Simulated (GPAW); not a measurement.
Two runs on HfTe2 (2H monolayer).

The cell holds 3 atoms: 1 Hf and 2 Te. Cell: a = 3.810 Å, b = 3.810 Å, c = 15.100 Å, α = 90.0°, β = 90.0°, γ = 120.0°. Vacuum lies along c.

```xyz
3
Lattice="3.8101 0.0000 0.0000 -1.9051 3.2997 0.0000 0.0000 0.0000 15.1000" Properties=species:S:1:pos:R:3
Hf    0.0000    2.1998    7.5500
Te    1.9051    1.0999    9.3732
Te    1.9051    1.0999    5.7268
```

The structure was relaxed with LDA. The runs that relaxed it are not among those shown. Spin-orbit coupling is left out unless a run names it.

The first (GPAW, one-shot HSE06 on LDA, PAW, 9×9×1 mesh, static) moved the gap on the mesh from 0.16 eV to 0.71 eV.

**Question.** What gap does the second give (GPAW, one-shot Hartree-Fock on LDA, PAW, 9×9×1 mesh, static)?

4.92 eV, that is +4.20 eV from the first. Without screening, exchange opens the gap far too much.

Wall times in the study that this comes from, which may hold more runs than are used here (GPAW, HfTe2, 3 atoms, k-mesh 9×9×1, cutoff 450 eV), all on 4 MPI ranks of Arm Neoverse V1, shared host:

| run | level | wall time |
| --- | --- | --- |
| SCF | LDA | 7.5 s |
| hybrid levels | HSE06 on LDA | 5.6 s |
| hybrid levels | Hartree-Fock on LDA | 5.7 s |

Each time is that of one step. Some steps read the files of earlier runs, which need not all be listed here.

[Paths, hosts, dates, memory and timing lines, banners, echoed tables and standing remarks are left out of the program output.]

[Logs are printed without paths, hosts, clocks, repeated set-up lines and the standing remarks that a program may print on its own settings, such as how far it seeks lower states.]

[Runs of the session that timed out or met a known fault of the program may be left out.]

[Hosts, paths, dates, database ids (printed as entryN), source tags and the programs' standing remarks are cut or masked in the printed files.]
